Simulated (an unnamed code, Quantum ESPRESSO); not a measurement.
# honeycomb BAs, 1 layer: capacitance across a vacuum gap, part 2 of 5

How does the Fermi level of honeycomb BAs, 1 layer move as charge is added against a counter-electrode?

Quantum ESPRESSO 7.5; plane-wave DFT, PBE, GBRV ultrasoft pseudopotentials; geometry by the unnamed code with PAW datasets.

So far: Set-up; Relaxation with the unnamed code.

## Step 3: Ground state: charge -0.0299 e

ESM with bc3 puts vacuum below and a metal electrode at the cell's upper end, z = c/2, which holds the counter charge and sets the zero of potential. tot_charge counts missing electrons, so a negative value adds electrons. The energies and forces that the log prints for charged cells are not used here.

Level of this step: plane-wave DFT, PBE, GBRV ultrasoft pseudopotentials (Quantum ESPRESSO 7.5).

Contents of q0.in:

```
&control
  prefix = 'q0'
  outdir = './out'
  pseudo_dir = './pseudo'
  calculation = 'scf'
  tprnfor = .true.
/
&system
  ibrav = 0
  nat = 2
  ntyp = 2
  ecutwfc = 40
  ecutrho = 200
  occupations = 'smearing'
  smearing = 'fd'
  degauss = 0.004
  assume_isolated = 'esm'
  esm_bc = 'bc3'
  tot_charge = -0.0299
/
&electrons
  conv_thr = 1e-08
  mixing_beta = 0.4
  electron_maxstep = 120
  mixing_mode = 'local-TF'
/
ATOMIC_SPECIES
  As  74.9216  as_pbe_v1.uspp.F.UPF
  B   10.8100  b_pbe_v1.4.uspp.F.UPF
CELL_PARAMETERS angstrom
  3.38418254300209 -0.00000000000000 0.00000000000000
  -1.69209127150104 2.93078805328363 0.00000000000000
  0.00000000000000 0.00000000000000 16.00000000000000
ATOMIC_POSITIONS crystal
  As  0.666666666667 0.333333333333 0.062499848836
  B   0.333333333333 0.666666666667 0.062500151164
K_POINTS automatic
  30 30 1 0 0 0
```

The run is started by

```console
$ OMP_NUM_THREADS=1 mpirun -n 4 pw.x -nk 4 -in q0.in > q0.out
```

Log:

```text
Program PWSCF v.7.5 starts
[citation notice left out]

     Parallel version (MPI & OpenMP), running on       4 processor cores
     Number of MPI processes:                 4
     Threads/MPI process:                     1

     MPI processes distributed on     1 nodes
[...]
Current dimensions of program PWSCF are:
     Max number of different atomic species (ntypx) = 10
     Max number of k-points (npk) =  40000
     Max angular momentum in pseudopotentials (lmaxx) =  4
     Message from routine setup:
     using ibrav=0 with symmetry is DISCOURAGED, use correct ibrav instead

     K-points division:     npool     =       4
     Subspace diagonalization in iterative solution of the eigenvalue problem:
     a serial algorithm will be used

     G-vector sticks info
     --------------------
     sticks:   dense  smooth     PW     G-vecs:    dense   smooth      PW
     Sum         559     451    139                51131    36547    6157

     Using Slab Decomposition

     bravais-lattice index     =            0
     lattice parameter (alat)  =       6.3952  a.u.
     unit-cell volume          =    1070.9144 (a.u.)^3
     number of atoms/cell      =            2
     number of atomic types    =            2
     number of electrons       =         8.03
     number of Kohn-Sham states=            8
     kinetic-energy cutoff     =      40.0000  Ry
     charge density cutoff     =     200.0000  Ry
     scf convergence threshold =      1.0E-08
     mixing beta               =       0.4000
     number of iterations used =            8  local-TF  mixing
     Exchange-correlation=  SLA  PW   PBX  PBC
                           (   1   4   3   4   0   0   0)

     Effective Screening Medium Method
     =================================
     Boundary Conditions: Vacuum-Slab-Metal
     total charge in unit cell        =  -0.0299
     grid points for fit at edges     =        4

     celldm(1)=   6.395178  celldm(2)=   0.000000  celldm(3)=   0.000000
     celldm(4)=   0.000000  celldm(5)=   0.000000  celldm(6)=   0.000000

     crystal axes: (cart. coord. in units of alat)
               a(1) = (   1.000000  -0.000000   0.000000 )
               a(2) = (  -0.500000   0.866025   0.000000 )
               a(3) = (   0.000000   0.000000   4.727877 )

     reciprocal axes: (cart. coord. in units 2 pi/alat)
               b(1) = (  1.000000  0.577350 -0.000000 )
               b(2) = (  0.000000  1.154701 -0.000000 )
               b(3) = ( -0.000000 -0.000000  0.211511 )

     PseudoPot. # 1 for As read from file:
     ./pseudo/as_pbe_v1.uspp.F.UPF
     Pseudo is Ultrasoft + core correction, Zval =  5.0
     Generated by new atomic code, or converted to UPF format
     Using radial grid of  875 points,  6 beta functions with:
                l(1) =   0
                l(2) =   0
                l(3) =   1
                l(4) =   1
                l(5) =   2
                l(6) =   2
     Q(r) pseudized with  8 coefficients,  rinner =    1.300   1.300   1.300
                                                       1.300   1.300

     PseudoPot. # 2 for B  read from file:
     ./pseudo/b_pbe_v1.4.uspp.F.UPF
     Pseudo is Ultrasoft + core correction, Zval =  3.0
     Generated by new atomic code, or converted to UPF format
     Using radial grid of  781 points,  4 beta functions with:
                l(1) =   0
                l(2) =   0
                l(3) =   1
                l(4) =   1
     Q(r) pseudized with  8 coefficients,  rinner =    1.100   1.100   1.100

     atomic species   valence    mass     pseudopotential
     As                5.00    74.92160     As( 1.00)
     B                 3.00    10.81000     B ( 1.00)

      6 Sym. Ops. (no inversion) found

   Cartesian axes

     site n.     atom                  positions (alat units)
         1        As     tau(   1) = (   0.5000000   0.2886751   0.2954916  )
         2        B      tau(   2) = (  -0.0000000   0.5773503   0.2954930  )

     number of k points=    91  Fermi-Dirac smearing, width (Ry)=  0.0040
                       cart. coord. in units 2pi/alat
        k(    1) = (   0.0000000   0.0000000   0.0000000), wk =   0.0022222
        k(    2) = (   0.0000000   0.0384900   0.0000000), wk =   0.0133333
        k(    3) = (   0.0000000   0.0769800   0.0000000), wk =   0.0133333
        k(    4) = (   0.0000000   0.1154701   0.0000000), wk =   0.0133333
        k(    5) = (   0.0000000   0.1539601   0.0000000), wk =   0.0133333
        k(    6) = (   0.0000000   0.1924501   0.0000000), wk =   0.0133333
        k(    7) = (   0.0000000   0.2309401   0.0000000), wk =   0.0133333
        k(    8) = (   0.0000000   0.2694301   0.0000000), wk =   0.0133333
        k(    9) = (   0.0000000   0.3079201   0.0000000), wk =   0.0133333
        k(   10) = (   0.0000000   0.3464102   0.0000000), wk =   0.0133333
[...]
k(   91) = (   0.3333333   0.5773503   0.0000000), wk =   0.0044444

     Dense  grid:    51131 G-vectors     FFT dimensions: (  30,  30, 144)

     Smooth grid:    36547 G-vectors     FFT dimensions: (  25,  25, 125)

     Initial potential from superposition of free atoms

     starting charge       7.9995, renormalised to       8.0299

     negative rho (up, down):  7.074E-05 0.000E+00
     Starting wfcs are    8 randomized atomic wfcs

     Self-consistent Calculation

     iteration #  1     ecut=    40.00 Ry     beta= 0.40
     Davidson diagonalization with overlap
     ethr =  1.00E-02,  avg # of iterations =  6.6

     negative rho (up, down):  1.324E-04 0.000E+00

     total energy              =     -46.56901585 Ry
     estimated scf accuracy    <       0.09896713 Ry

     iteration #  2     ecut=    40.00 Ry     beta= 0.40
[...]
negative rho (up, down):  1.010E-06 0.000E+00

[...]
total energy              =     -46.59207110 Ry
     estimated scf accuracy    <       0.03620909 Ry

     iteration #  3     ecut=    40.00 Ry     beta= 0.40
[...]
c_bands:  1 eigenvalues not converged
     c_bands:  1 eigenvalues not converged
     c_bands:  1 eigenvalues not converged
     c_bands:  1 eigenvalues not converged
     c_bands:  1 eigenvalues not converged
     c_bands:  1 eigenvalues not converged
[...]
c_bands:  2 eigenvalues not converged
     c_bands:  1 eigenvalues not converged
     c_bands:  1 eigenvalues not converged
     c_bands:  1 eigenvalues not converged
     c_bands:  2 eigenvalues not converged
     c_bands:  2 eigenvalues not converged
     c_bands:  3 eigenvalues not converged
     c_bands:  3 eigenvalues not converged
     c_bands:  2 eigenvalues not converged
     c_bands:  2 eigenvalues not converged
     c_bands:  1 eigenvalues not converged
[...]
negative rho (up, down):  1.224E-03 0.000E+00

[...]
total energy              =     -46.61561079 Ry
     estimated scf accuracy    <       0.00035290 Ry

     iteration # 11     ecut=    40.00 Ry     beta= 0.40
[...]
c_bands:  2 eigenvalues not converged
     c_bands:  1 eigenvalues not converged
     c_bands:  2 eigenvalues not converged
     c_bands:  1 eigenvalues not converged
     c_bands:  1 eigenvalues not converged
     c_bands:  1 eigenvalues not converged
     c_bands:  1 eigenvalues not converged
     c_bands:  2 eigenvalues not converged
     c_bands:  3 eigenvalues not converged
     c_bands:  3 eigenvalues not converged
     c_bands:  3 eigenvalues not converged
     c_bands:  2 eigenvalues not converged
     c_bands:  1 eigenvalues not converged
[...]
negative rho (up, down):  6.764E-04 0.000E+00

[...]
total energy              =     -46.61564968 Ry
     estimated scf accuracy    <       0.00009491 Ry

     iteration # 12     ecut=    40.00 Ry     beta= 0.40
[...]
c_bands:  2 eigenvalues not converged
     c_bands:  3 eigenvalues not converged
     c_bands:  2 eigenvalues not converged
     c_bands:  2 eigenvalues not converged
     c_bands:  3 eigenvalues not converged
     c_bands:  3 eigenvalues not converged
     c_bands:  2 eigenvalues not converged
     c_bands:  2 eigenvalues not converged
     c_bands:  1 eigenvalues not converged
     c_bands:  1 eigenvalues not converged
[...]
negative rho (up, down):  5.170E-04 0.000E+00

[...]
total energy              =     -46.61575394 Ry
     estimated scf accuracy    <       0.00004478 Ry

     iteration # 13     ecut=    40.00 Ry     beta= 0.40
[...]
c_bands:  2 eigenvalues not converged
     c_bands:  2 eigenvalues not converged
     c_bands:  1 eigenvalues not converged
     c_bands:  1 eigenvalues not converged
     c_bands:  2 eigenvalues not converged
     c_bands:  3 eigenvalues not converged
     c_bands:  1 eigenvalues not converged
     c_bands:  3 eigenvalues not converged
     c_bands:  1 eigenvalues not converged
[...]
negative rho (up, down):  2.485E-04 0.000E+00

[...]
total energy              =     -46.61573997 Ry
     estimated scf accuracy    <       0.00000550 Ry

     iteration # 14     ecut=    40.00 Ry     beta= 0.40
[...]
c_bands:  2 eigenvalues not converged
     c_bands:  2 eigenvalues not converged
     c_bands:  1 eigenvalues not converged
     c_bands:  3 eigenvalues not converged
     c_bands:  1 eigenvalues not converged
[...]
negative rho (up, down):  2.019E-04 0.000E+00

[...]
total energy              =     -46.61572518 Ry
     estimated scf accuracy    <       0.00000662 Ry

     iteration # 15     ecut=    40.00 Ry     beta= 0.40
[...]
c_bands:  1 eigenvalues not converged
     c_bands:  1 eigenvalues not converged
     c_bands:  2 eigenvalues not converged
     c_bands:  1 eigenvalues not converged
[...]
negative rho (up, down):  1.790E-04 0.000E+00

[...]
total energy              =     -46.61571465 Ry
     estimated scf accuracy    <       0.00000049 Ry

     iteration # 16     ecut=    40.00 Ry     beta= 0.40
[...]
c_bands:  1 eigenvalues not converged
     c_bands:  2 eigenvalues not converged
     c_bands:  1 eigenvalues not converged
     c_bands:  1 eigenvalues not converged
     c_bands:  1 eigenvalues not converged
[...]
negative rho (up, down):  1.704E-04 0.000E+00

[...]
total energy              =     -46.61571948 Ry
     estimated scf accuracy    <       0.00000182 Ry

     iteration # 17     ecut=    40.00 Ry     beta= 0.40
[...]
c_bands:  2 eigenvalues not converged
[...]
negative rho (up, down):  1.699E-04 0.000E+00

[...]
total energy              =     -46.61571842 Ry
     estimated scf accuracy    <       0.00000022 Ry

     iteration # 18     ecut=    40.00 Ry     beta= 0.40
[...]
c_bands:  1 eigenvalues not converged
[...]
negative rho (up, down):  1.445E-04 0.000E+00

[...]
total energy              =     -46.61571691 Ry
     estimated scf accuracy    <       0.00000013 Ry

     iteration # 19     ecut=    40.00 Ry     beta= 0.40
[...]
negative rho (up, down):  1.530E-04 0.000E+00

[...]
total energy              =     -46.61571970 Ry
     estimated scf accuracy    <       0.00000015 Ry

     iteration # 20     ecut=    40.00 Ry     beta= 0.40
[...]
negative rho (up, down):  1.637E-04 0.000E+00

[...]
total energy              =     -46.61571912 Ry
     estimated scf accuracy    <       0.00000002 Ry

     iteration # 21     ecut=    40.00 Ry     beta= 0.40
[...]
negative rho (up, down):  1.646E-04 0.000E+00

[...]
End of self-consistent calculation

          k = 0.0000 0.0000 0.0000 (  4573 PWs)   bands (ev):

   -15.7035  -5.8322  -3.4227  -3.4227   1.0125   1.9021   2.9345   2.9345

          k = 0.0000 0.0385 0.0000 (  4583 PWs)   bands (ev):

   -15.6881  -5.8148  -3.5341  -3.4583   1.0291   1.9295   2.1197   3.0047

          k = 0.0000 0.0770 0.0000 (  4587 PWs)   bands (ev):

   -15.6420  -5.7626  -3.8435  -3.5600   1.0876   2.0102   2.1817   3.2095

          k = 0.0000 0.1155 0.0000 (  4595 PWs)   bands (ev):

   -15.5653  -5.6758  -4.2961  -3.7146   1.1834   2.0266   2.2527   3.5359

          k = 0.0000 0.1540 0.0000 (  4607 PWs)   bands (ev):

   -15.4586  -5.5549  -4.8386  -3.9052   1.3193   1.9347   2.3685   3.9656

          k = 0.0000 0.1925 0.0000 (  4607 PWs)   bands (ev):

   -15.3225  -5.4315  -5.4001  -4.1159   1.4863   1.7808   2.5316   3.1571

[...]
the Fermi energy is    -0.9723 ev

!    total energy              =     -46.61571929 Ry
     estimated scf accuracy    <          8.1E-10 Ry
     smearing contrib. (-TS)   =      -0.00013890 Ry
     internal energy E=F+TS    =     -46.61558039 Ry

     The total energy is F=E-TS. E is the sum of the following terms:
     one-electron contribution =    -568.76620287 Ry
     hartree contribution      =     285.91366472 Ry
     xc contribution           =     -34.49381004 Ry
     ewald contribution        =     270.73076781 Ry

     convergence has been achieved in  21 iterations

     negative rho (up, down):  1.646E-04 0.000E+00

     Forces acting on atoms (cartesian axes, Ry/au):

     atom    1 type  1   force =     0.00000000   -0.00000000   -0.00031418
     atom    2 type  2   force =     0.00000000   -0.00000000    0.00059033

     Total force =     0.000669     Total SCF correction =     0.000047

[...]
=------------------------------------------------------------------------------=
   JOB DONE.
=------------------------------------------------------------------------------=
[...]
```

This step gave:

| Quantity | Value |
| --- | --- |
| Fermi energy | -0.9723 eV |
| vacuum line at the lower end of the cell, over the Fermi level | 4.009 eV |
| slope of the potential above | -0.5436 eV/Å |
| vacuum line at the upper end of the cell, over the Fermi level | 0.9735 eV |

Electrostatic potential energy of an electron; zero at the Fermi level. The potential energy, planar mean by z:

```
z (Å)  potential energy, planar mean (eV)
 -8.0                                4.01
 -7.5                                4.01
 -7.0                                4.01
 -6.5                                4.01
 -6.0                                4.01
 -5.5                                4.01
 -5.0                                4.01
 -4.5                                4.01
 -4.0                                4.01
 -3.5                                4.01
 -3.0                                4.01
 -2.5                                4.01
 -2.0                                4.00
 -1.5                                3.96
 -1.0                                3.80
 -0.5                                3.09
  0.0                               0.200
  0.5                              -0.492
  1.0                                20.2
  1.5                              -0.512
  2.0                               0.146
  2.5                                2.92
  3.0                                3.44
  3.5                                3.36
  4.0                                3.14
  4.5                                2.88
  5.0                                2.61
  5.5                                2.34
  6.0                                2.06
  6.5                                1.79
  7.0                                1.52
  7.5                                1.25
```

The run needed 21 iterations to bring the estimated error under 1e-08 Ry.

Inside the slab this potential holds the local part of the pseudopotentials, which can be repulsive at the nuclei; only its value in the vacuum has a meaning of its own.

Gauss's law asks for a slope of 180.95 q/A = -0.545 eV/Å in the gap; the run gives -0.544.

## Step 4: Ground state: charge -0.0149 e

The charge is stepped; where the run before has converged, its density is the start.

q1.in, as its differences from the input of step 3:

```diff
@@ -1,3 +1,3 @@
 &control
-  prefix = 'q0'
+  prefix = 'q1'
   outdir = './out'
@@ -18,3 +18,3 @@
   esm_bc = 'bc3'
-  tot_charge = -0.0299
+  tot_charge = -0.0149
 /
@@ -25,2 +25,3 @@
   mixing_mode = 'local-TF'
+  startingpot = 'file'
 /
```

The run is started by

```console
$ cp -r out/q0.save out/q1.save
$ OMP_NUM_THREADS=1 mpirun -n 4 pw.x -nk 4 -in q1.in > q1.out
```

Log:

```text
[banner, memory and clock lines left out]
Program PWSCF v.7.5 starts
[...]
Message from routine setup:
[...]
number of electrons       =         8.01
     number of Kohn-Sham states=            8
     kinetic-energy cutoff     =      40.0000  Ry
     charge density cutoff     =     200.0000  Ry
[...]
number of k points=    91  Fermi-Dirac smearing, width (Ry)=  0.0040
[...]
Dense  grid:    51131 G-vectors     FFT dimensions: (  30,  30, 144)
[...]
The initial density is read from file :
[...]
negative rho (up, down):  1.643E-04 0.000E+00
     Starting wfcs are    8 randomized atomic wfcs
[...]
negative rho (up, down):  2.945E-04 0.000E+00
[...]
estimated scf accuracy    <       0.00085108 Ry
[...]
negative rho (up, down):  2.744E-04 0.000E+00
[...]
estimated scf accuracy    <       0.00056999 Ry
[...]
negative rho (up, down):  1.963E-04 0.000E+00
[...]
estimated scf accuracy    <       0.00030605 Ry
[...]
negative rho (up, down):  9.142E-05 0.000E+00
[...]
estimated scf accuracy    <       0.00002286 Ry
[...]
negative rho (up, down):  5.119E-05 0.000E+00
[...]
estimated scf accuracy    <       0.00001595 Ry
[...]
negative rho (up, down):  4.182E-05 0.000E+00
[...]
estimated scf accuracy    <       0.00000827 Ry
[...]
negative rho (up, down):  7.816E-05 0.000E+00
[...]
estimated scf accuracy    <       0.00000384 Ry
[...]
negative rho (up, down):  9.237E-05 0.000E+00
[...]
estimated scf accuracy    <       0.00000068 Ry
[...]
negative rho (up, down):  1.617E-04 0.000E+00
[...]
estimated scf accuracy    <       0.00000217 Ry
[...]
negative rho (up, down):  1.615E-04 0.000E+00
[...]
estimated scf accuracy    <       0.00000049 Ry
[...]
negative rho (up, down):  1.543E-04 0.000E+00
[...]
estimated scf accuracy    <       0.00000011 Ry
[...]
negative rho (up, down):  1.600E-04 0.000E+00
[...]
estimated scf accuracy    <       0.00000002 Ry
[...]
negative rho (up, down):  1.692E-04 0.000E+00
[...]
the Fermi energy is    -2.5619 ev
!    total energy              =     -46.61377348 Ry
     estimated scf accuracy    <          7.4E-09 Ry
     smearing contrib. (-TS)   =      -0.00010491 Ry
     internal energy E=F+TS    =     -46.61366858 Ry
[...]
one-electron contribution =    -567.87795613 Ry
     hartree contribution      =     285.01957803 Ry
     xc contribution           =     -34.48605829 Ry
     ewald contribution        =     270.73076781 Ry
     convergence has been achieved in  13 iterations
     negative rho (up, down):  1.692E-04 0.000E+00
[...]
Total force =     0.000335     Total SCF correction =     0.000128
[...]
```

This step gave:

| Quantity | Value |
| --- | --- |
| Fermi energy | -2.562 eV |
| vacuum line at the lower end of the cell, over the Fermi level | 4.082 eV |
| slope of the potential above | -0.2708 eV/Å |
| vacuum line at the upper end of the cell, over the Fermi level | 2.563 eV |

The electrode's potential over the Fermi level goes from 0.973 to 2.563 eV, the far face's from 4.009 to 4.082 eV.

(Part 2 of 5 ends here.)

[Logs are printed without paths, hosts, clocks, repeated set-up lines and the standing remarks that a program may print on its own settings, such as how far it seeks lower states.]

[Hosts, paths, dates, database ids (printed as entryN), source tags and the programs' standing remarks are cut or masked in the printed files.]

[Maps of the electrostatic potential energy from the unnamed code leave out the sawtooth potential of an applied field or a dipole correction, so their vacuum need not be flat; planar profiles and work functions include it.]
